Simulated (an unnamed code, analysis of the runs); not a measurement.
# From contact to tunnelling in a linear As chain, part 4 of 4

Aim: how does the conductance of a linear As chain fall as one bond is opened?

unnamed code; DFT PBEsol, plane waves, PAW; relaxation of a chain's period (the session's first sound run).

So far, conductance of the junction (G₀): step 4 (the open system, stretch of the bond -0.2 Å) 2.91; step 9 (stretch of the bond 1.8 Å) 0.190; step 11 (stretch of the bond 2.5 Å) 0.0342; step 12 (stretch of the bond 3.3 Å) 0.00475; step 13 (stretch of the bond 4.2 Å) 5.3e-4.

**14. Comparing the runs**

Times are for 4 threads of Arm Neoverse V2, shared host. Results by setting:

| no. | stretch of the bond (Å) | conductance at 300 K (G₀) | time | memory (GiB) |
| --- | --- | --- | --- | --- |
| 1 | -0.2 | 2.913 | 27 s | 3.3 |
| 2 | 0.3 | 2.762 | 27 s | 3.3 |
| 3 | 0.7 | 1.856 | 33 s | 3.4 |
| 4 | 1.2 | 0.7489 | 34 s | 3.4 |
| 5 | 1.8 | 0.1905 | 35 s | 3.5 |
| 6 | 2.5 | 0.03416 | 35 s | 3.5 |
| 7 | 3.3 | 0.004745 | 35 s | 3.6 |
| 8 | 4.2 | 5.32e-4 | 37 s | 3.7 |

The runs together. Transmission against energy, zero at the Fermi level:

| energy (eV) | -0.2 | 0.3 | 1.2 | 1.8 | 3.3 | 4.2 |
| --- | --- | --- | --- | --- | --- | --- |
| -2.000 | 2.30 | 1.76 | 0.267 | 0.0587 | 9.0e-4 | 7.2e-5 |
| -1.790 | 2.52 | 2.03 | 0.295 | 0.0654 | 0.00105 | 8.7e-5 |
| -1.615 | 2.61 | 2.18 | 0.322 | 0.0718 | 0.00120 | 1.0e-4 |
| -1.405 | 2.68 | 2.29 | 0.360 | 0.0810 | 0.00142 | 1.2e-4 |
| -1.195 | 2.71 | 2.33 | 0.382 | 0.0881 | 0.00165 | 1.5e-4 |
| -0.985 | 2.74 | 2.36 | 0.390 | 0.0935 | 0.00190 | 1.8e-4 |
| -0.810 | 2.78 | 2.42 | 0.408 | 0.100 | 0.00217 | 2.2e-4 |
| -0.600 | 2.84 | 2.55 | 0.460 | 0.114 | 0.00260 | 2.7e-4 |
| -0.390 | 2.89 | 2.68 | 0.564 | 0.139 | 0.00324 | 3.4e-4 |
| -0.215 | 2.91 | 2.74 | 0.676 | 0.167 | 0.00394 | 4.2e-4 |
| -0.075 | 2.91 | 2.76 | 0.739 | 0.186 | 0.00450 | 5.0e-4 |
| -0.040 | 2.91 | 2.76 | 0.747 | 0.189 | 0.00462 | 5.1e-4 |
| -0.005 | 2.91 | 2.76 | 0.751 | 0.191 | 0.00474 | 5.3e-4 |
| 0.030 | 2.91 | 2.76 | 0.752 | 0.192 | 0.00484 | 5.5e-4 |
| 0.205 | 2.90 | 2.74 | 0.724 | 0.191 | 0.00528 | 6.3e-4 |
| 0.415 | 2.89 | 2.70 | 0.675 | 0.186 | 0.00580 | 7.3e-4 |
| 0.590 | 2.88 | 2.68 | 0.656 | 0.187 | 0.00636 | 8.5e-4 |
| 0.800 | 2.87 | 2.66 | 0.660 | 0.194 | 0.00725 | 0.00102 |
| 1.010 | 2.87 | 2.67 | 0.684 | 0.206 | 0.00836 | 0.00124 |
| 1.185 | 2.87 | 2.67 | 0.704 | 0.217 | 0.00946 | 0.00146 |
| 1.395 | 2.86 | 2.66 | 0.712 | 0.227 | 0.0109 | 0.00180 |
| 1.605 | 2.85 | 2.65 | 0.703 | 0.233 | 0.0127 | 0.00223 |
| 1.815 | 2.84 | 2.62 | 0.690 | 0.239 | 0.0148 | 0.00281 |

**15. Fit**

This step: exponential fit of the tunnelling conductance (analysis of the runs above).

A straight line through the logarithm tests for exponential decay.

Table of conductance of the junction by stretch of one bond:

| stretch of one bond (Å) | conductance of the junction (G₀) |
| --- | --- |
| 1.800 | 0.190 |
| 2.500 | 0.0342 |
| 3.300 | 0.00475 |
| 4.200 | 5.3e-4 |

Least-squares line through the logarithm of the conductance of the junction (ln values against stretch of one bond). The fit:

| slope | intercept | r.m.s. residual | points |
| --- | --- | --- | --- |
| -2.452 | 2.752 | 0.006685 | 4 |

By hand, from the two widest gaps: β = ln(0.00475 / 5.3e-4) / 0.9 Å = 2.43 per Å. With G ∝ exp(−2κd), κ = 1.216 Å⁻¹, and a flat barrier of ħ²κ²/2m = 3.81 eV·Å² × κ² = 5.64 eV would give it.

**16. A repeat with changed settings: scf.initial_density.chi_scale = 0.3**

This step: DFT PBEsol, plane waves, PAW; transmission of a junction in a chain; changed: scf.initial_density.chi_scale = 0.3 (unnamed code).

The atoms of the transmission run (1.2 Å) are kept and the input is varied, to see whether the result depends on it.

Input file input.yaml:

```yaml
crystal:
  lattice:
    - [7.5, 0.0, 0.0]
    - [0.0, 7.5, 0.0]
    - [0.0, 0.0, 33.3820397736]
  atoms:
    - { symbol: As, position: [0.5, 0.5, 0.0] }
    - { symbol: As, position: [0.5, 0.5, 0.068860895] }
    - { symbol: As, position: [0.5, 0.5, 0.137721789] }
    - { symbol: As, position: [0.5, 0.5, 0.206582684] }
    - { symbol: As, position: [0.5, 0.5, 0.275443579] }
    - { symbol: As, position: [0.5, 0.5, 0.344304474] }
    - { symbol: As, position: [0.5, 0.5, 0.413165368] }
    - { symbol: As, position: [0.5, 0.5, 0.517973737] }
    - { symbol: As, position: [0.5, 0.5, 0.586834632] }
    - { symbol: As, position: [0.5, 0.5, 0.655695526] }
    - { symbol: As, position: [0.5, 0.5, 0.724556421] }
    - { symbol: As, position: [0.5, 0.5, 0.793417316] }
    - { symbol: As, position: [0.5, 0.5, 0.862278211] }
    - { symbol: As, position: [0.5, 0.5, 0.931139105] }
kpoints:
  mp_grid: { grid: [1, 1, 4] }
scf:
  occupations: { method: fermi_dirac, width: 0.05 }
  initial_density: { chi_scale: 0.3 }
hamiltonian:
  xc: pbesol
output:
  transmission:
    e_range: [-2, 2]
    de: 0.035
    kmesh: [1, 1]
    reduced_basis: true
    leads: [[13, 0]]
  dos: { projected: true, e_range: [-4, 3] }
  write_potential: true
  write_density: true
  volumetric_format: npy
```

On the command line:

```console
$ dft run input.yaml --threads 4 --pin off --max-ram 8192MiB --backend cpu --events-out ev --progress --plain --runs-dir out
```

Numbers of over 12 decimals in the logs are rounded to 6 here.

What it wrote:

```text
[...]
Crystal: 14 atoms, lattice volume = 1877.740 Å³
Basis set: ecut = 420 eV, 36735 PW (Γ)
Bands: 126, of which v1, the nominal top of the filled ones, is band 105 counted from 1 (104 counted from 0)
Symmetry: 16 space group operations
[...]
k-points: 3 of 4
[...]
SCF iter   9: F=-67363.517564 eV  HF=-67363.517564 eV  |F-HF|=1.43e-8  |Δ(HF+E_count)|=   1.39e-7  Δρ=1.15e-6  dr2=4.79e-8  ethr=4.76e-11  ⟨swp⟩=10.0  Hψ=1140  notcnv=0
SCF 1 converged in 9 iterations: F = -67363.517564 eV  dr2 = 4.79e-8
[...]
transmission: 42 of 252 steps passed
transmission: 84 of 252 steps passed
[...]
transmission: 252 of 252 steps passed
[...]
SCF converged after 9 iterations
Free energy (F): -67363.517564 eV
[...]
Internal energy: -67363.485799 eV  (E = F + TS)
E sigma→0 (E₀):  -67363.501681 eV
Entropy (-TS):   -0.031764 eV (-2.269 meV/atom)
Fermi energy:    -2.780289 eV
[...]
--- Band table (eV) ---
  k-point 0: bands = [... 101 lower, -3.5164, -3.4520, -2.9481, -2.9481, -2.6242, -2.6242, -1.9232, -1.9232, ... 17 higher]
  k-point 1: bands = [... 101 lower, -3.4781, -3.2233, -3.0102, -3.0102, -2.5527, -2.5527, -1.9969, -1.9969, ... 17 higher]
  k-point 2: bands = [... 101 lower, -3.4373, -3.0667, -3.0667, -2.9821, -2.4826, -2.4826, -2.2305, -2.0696, ... 17 higher]
--- Transmission ---
  basis      : 497 plane waves across, 42 finite elements along
  points     : 1, standing for a mesh of 1 x 1
[...]
filled         : 20.2 meV under the level at which it is neutral
    channels       : 3.000000e0 a spin
[...]
junction   : crystal 0 to crystal 0, -0.45 to 30.63 Å
    transmission   : 7.513604e-1 a spin
[...]
conductance    : 1.0316e14 S/m² at 300 K (1.0314e14 on every other energy)
[...]
resistance     : 7.2739e-3 Ω µm² beyond half of each lead's own
```

Run time: 35 s. Hardware: 4 threads of Arm Neoverse V2, shared host; peak memory 3.4 GiB; 2.2 min of CPU time.

This step gave:

```yaml
energy_at_zero_smearing: -67363.5017 eV
transmission_at_the_energy_nearest_the_fermi_level_one_spin: 0.7514
step_of_the_lead_s_hamiltonian: 68 meV
conductance_of_the_junction: 0.7489 G₀
```

Transmission, one spin against energy, zero at the Fermi level:

| energy (eV) | transmission, one spin |
| --- | --- |
| -2.00 | 0.267 |
| -1.90 | 0.281 |
| -1.79 | 0.295 |
| -1.69 | 0.311 |
| -1.58 | 0.329 |
| -1.48 | 0.348 |
| -1.37 | 0.366 |
| -1.23 | 0.380 |
| -1.12 | 0.384 |
| -1.02 | 0.388 |
| -0.92 | 0.395 |
| -0.81 | 0.408 |
| -0.70 | 0.428 |
| -0.60 | 0.460 |
| -0.49 | 0.505 |
| -0.39 | 0.564 |
| -0.28 | 0.632 |
| -0.18 | 0.696 |
| -0.07 | 0.739 |
| -0.01 | 0.751 |
| 0.03 | 0.752 |
| 0.07 | 0.751 |
| 0.17 | 0.733 |
| 0.28 | 0.706 |
| 0.38 | 0.682 |
| 0.48 | 0.665 |
| 0.59 | 0.656 |
| 0.69 | 0.655 |
| 0.80 | 0.660 |
| 0.91 | 0.671 |
| 1.01 | 0.684 |
| 1.11 | 0.697 |
| 1.22 | 0.706 |
| 1.36 | 0.712 |
| 1.40 | 0.712 |
| 1.47 | 0.710 |
| 1.57 | 0.705 |
| 1.68 | 0.699 |
| 1.78 | 0.692 |
| 1.89 | 0.686 |
| 1.99 | 0.682 |

It took 35 s against 34 s for the run it varies, and the conductance is 0.749 G₀ against 0.749 G₀.

The transmission at the energy nearest the Fermi level, one spin, channels at the energy nearest the Fermi level, one spin, step of the lead's Hamiltonian and conductance of the lead as this run defines it stay within 0.2 % plus 0.001 of the run it varies.

**17. A varied input**

This step: DFT PBEsol, plane waves, PAW; transmission of a junction in a chain; changed: output.transmission.e_range = [-0.02, 0.02], output.transmission.de = 0.01, scf.max_iter = 60 (unnamed code).

The input of the transmission run (1.2 Å) is made doubtful on purpose.

Edit input.yaml of step 16 so:

```diff
@@ -24,3 +24,3 @@
   occupations: { method: fermi_dirac, width: 0.05 }
-  initial_density: { chi_scale: 0.3 }
+  max_iter: 60
 hamiltonian:
@@ -29,4 +29,4 @@
   transmission:
-    e_range: [-2, 2]
-    de: 0.035
+    e_range: [-0.02, 0.02]
+    de: 0.01
     kmesh: [1, 1]
```

What it wrote:

```text
[...]
Crystal: 14 atoms, lattice volume = 1877.740 Å³
Basis set: ecut = 420 eV, 36735 PW (Γ)
Bands: 126, of which v1, the nominal top of the filled ones, is band 105 counted from 1 (104 counted from 0)
Symmetry: 16 space group operations
[...]
k-points: 3 of 4
[...]
SCF iter   1: F=—  HF=-67363.612242 eV  |F-HF|=—  |Δ(HF+E_count)|=         —  Δρ=3.03e-3  dr2=1.57e0  ethr=1.77e-3  ⟨swp⟩=5.0  Hψ=1236  notcnv=0  defer=11
[...]
SCF iter   8: F=-67363.517564 eV  HF=-67363.517564 eV  |F-HF|=3.47e-8  |Δ(HF+E_count)|=   3.53e-7  Δρ=1.21e-6  dr2=2.49e-8  ethr=4.76e-11  ⟨swp⟩=10.7  Hψ=1134  notcnv=0
SCF 1 converged in 8 iterations: F = -67363.517564 eV  dr2 = 2.49e-8
[...]
transmission: 42 of 252 steps passed
transmission: 84 of 252 steps passed
[...]
transmission: 252 of 252 steps passed
[...]
SCF converged after 8 iterations
Free energy (F): -67363.517564 eV
[...]
Internal energy: -67363.485797 eV  (E = F + TS)
E sigma→0 (E₀):  -67363.501680 eV
Entropy (-TS):   -0.031766 eV (-2.269 meV/atom)
Fermi energy:    -2.780296 eV
[...]
--- Band table (eV) ---
  k-point 0: bands = [... 101 lower, -3.5164, -3.4520, -2.9481, -2.9481, -2.6242, -2.6242, -1.9232, -1.9232, ... 17 higher]
  k-point 1: bands = [... 101 lower, -3.4781, -3.2233, -3.0102, -3.0102, -2.5527, -2.5527, -1.9969, -1.9969, ... 17 higher]
  k-point 2: bands = [... 101 lower, -3.4373, -3.0667, -3.0667, -2.9821, -2.4826, -2.4826, -2.2305, -2.0696, ... 17 higher]
--- Transmission ---
  basis      : 497 plane waves across, 42 finite elements along
  points     : 1, standing for a mesh of 1 x 1
[...]
channels       : 3.000000e0 a spin
    conductance    : none, the energies end too early or step too widely for 300 K: set another output.transmission.e_range or a lower de, or, where they end at an eighth of basis.ecutwfc, a higher one
  junction   : crystal 0 to crystal 0, -0.45 to 30.63 Å
    transmission   : 7.517430e-1 a spin
[...]
```

The job ended after 18 s (4 threads; peak memory 3.4 GiB; 69 s of CPU time).

Residual by cycle:

cycle, log10 residual and a bar from the least value:
```
        1        0.2 ##############################
        2        0.1 #############################
        3       -1.6 #######################
        4       -3.0 ##################
        5       -4.0 ##############
        6       -5.4 ########
        7       -6.3 #####
        8       -7.6
```

The run finished. A setting was moved off its sound value on purpose, so it serves as a test and not as the result.

The fault put into the input: a range too narrow for a conductance (output.transmission.e_range = [-0.02, 0.02] and output.transmission.de = 0.01).

**18. Summary of results**

```json
{
 "conductance, bond stretched by -0.2 Å": "2.91 G₀",
 "conductance, bond stretched by 0.3 Å": "2.76 G₀",
 "conductance, bond stretched by 0.7 Å": "1.86 G₀",
 "conductance, bond stretched by 1.2 Å": "0.749 G₀",
 "conductance, bond stretched by 1.8 Å": "0.190 G₀",
 "conductance, bond stretched by 2.5 Å": "0.0342 G₀",
 "conductance, bond stretched by 3.3 Å": "0.00475 G₀",
 "conductance, bond stretched by 4.2 Å": "5.3e-4 G₀",
 "mean slope of −ln G over the 4 widest gaps": "2.45 per Å, one decade in 0.94 Å"
}
```

**Reading.** The conductance falls from 2.91 G₀ to 5.3e-4 G₀ as the bond goes from -0.2 to 4.2 Å of stretch. If the last points tunnel through a flat barrier, the slope of 2.45 per Å, fitted over the 4 widest gaps, answers to an apparent barrier of 5.7 eV; this is no work function, since the chain's confinement and orbital character enter. The other bonds were kept at the relaxed length, so the jump to contact of a real chain is absent. Transport is coherent and elastic here: the atoms are frozen, so scattering by vibrations plays no part. In 8 runs the program finds the step of the lead's Hamiltonian too large, so longer leads may change the transmission. One term of the program's error estimate for a conductance, of a junction or of the perfect wire, reaches 13 % in this session. The lead's cell of one atom keeps the chain straight and evenly spaced; a zigzag or dimerised form may lie lower.

[Logs are printed without paths, hosts, clocks, repeated set-up lines and the standing remarks that a program may print on its own settings, such as how far it seeks lower states.]

[Hosts, paths, dates, database ids (printed as entryN), source tags and the programs' standing remarks are cut or masked in the printed files.]
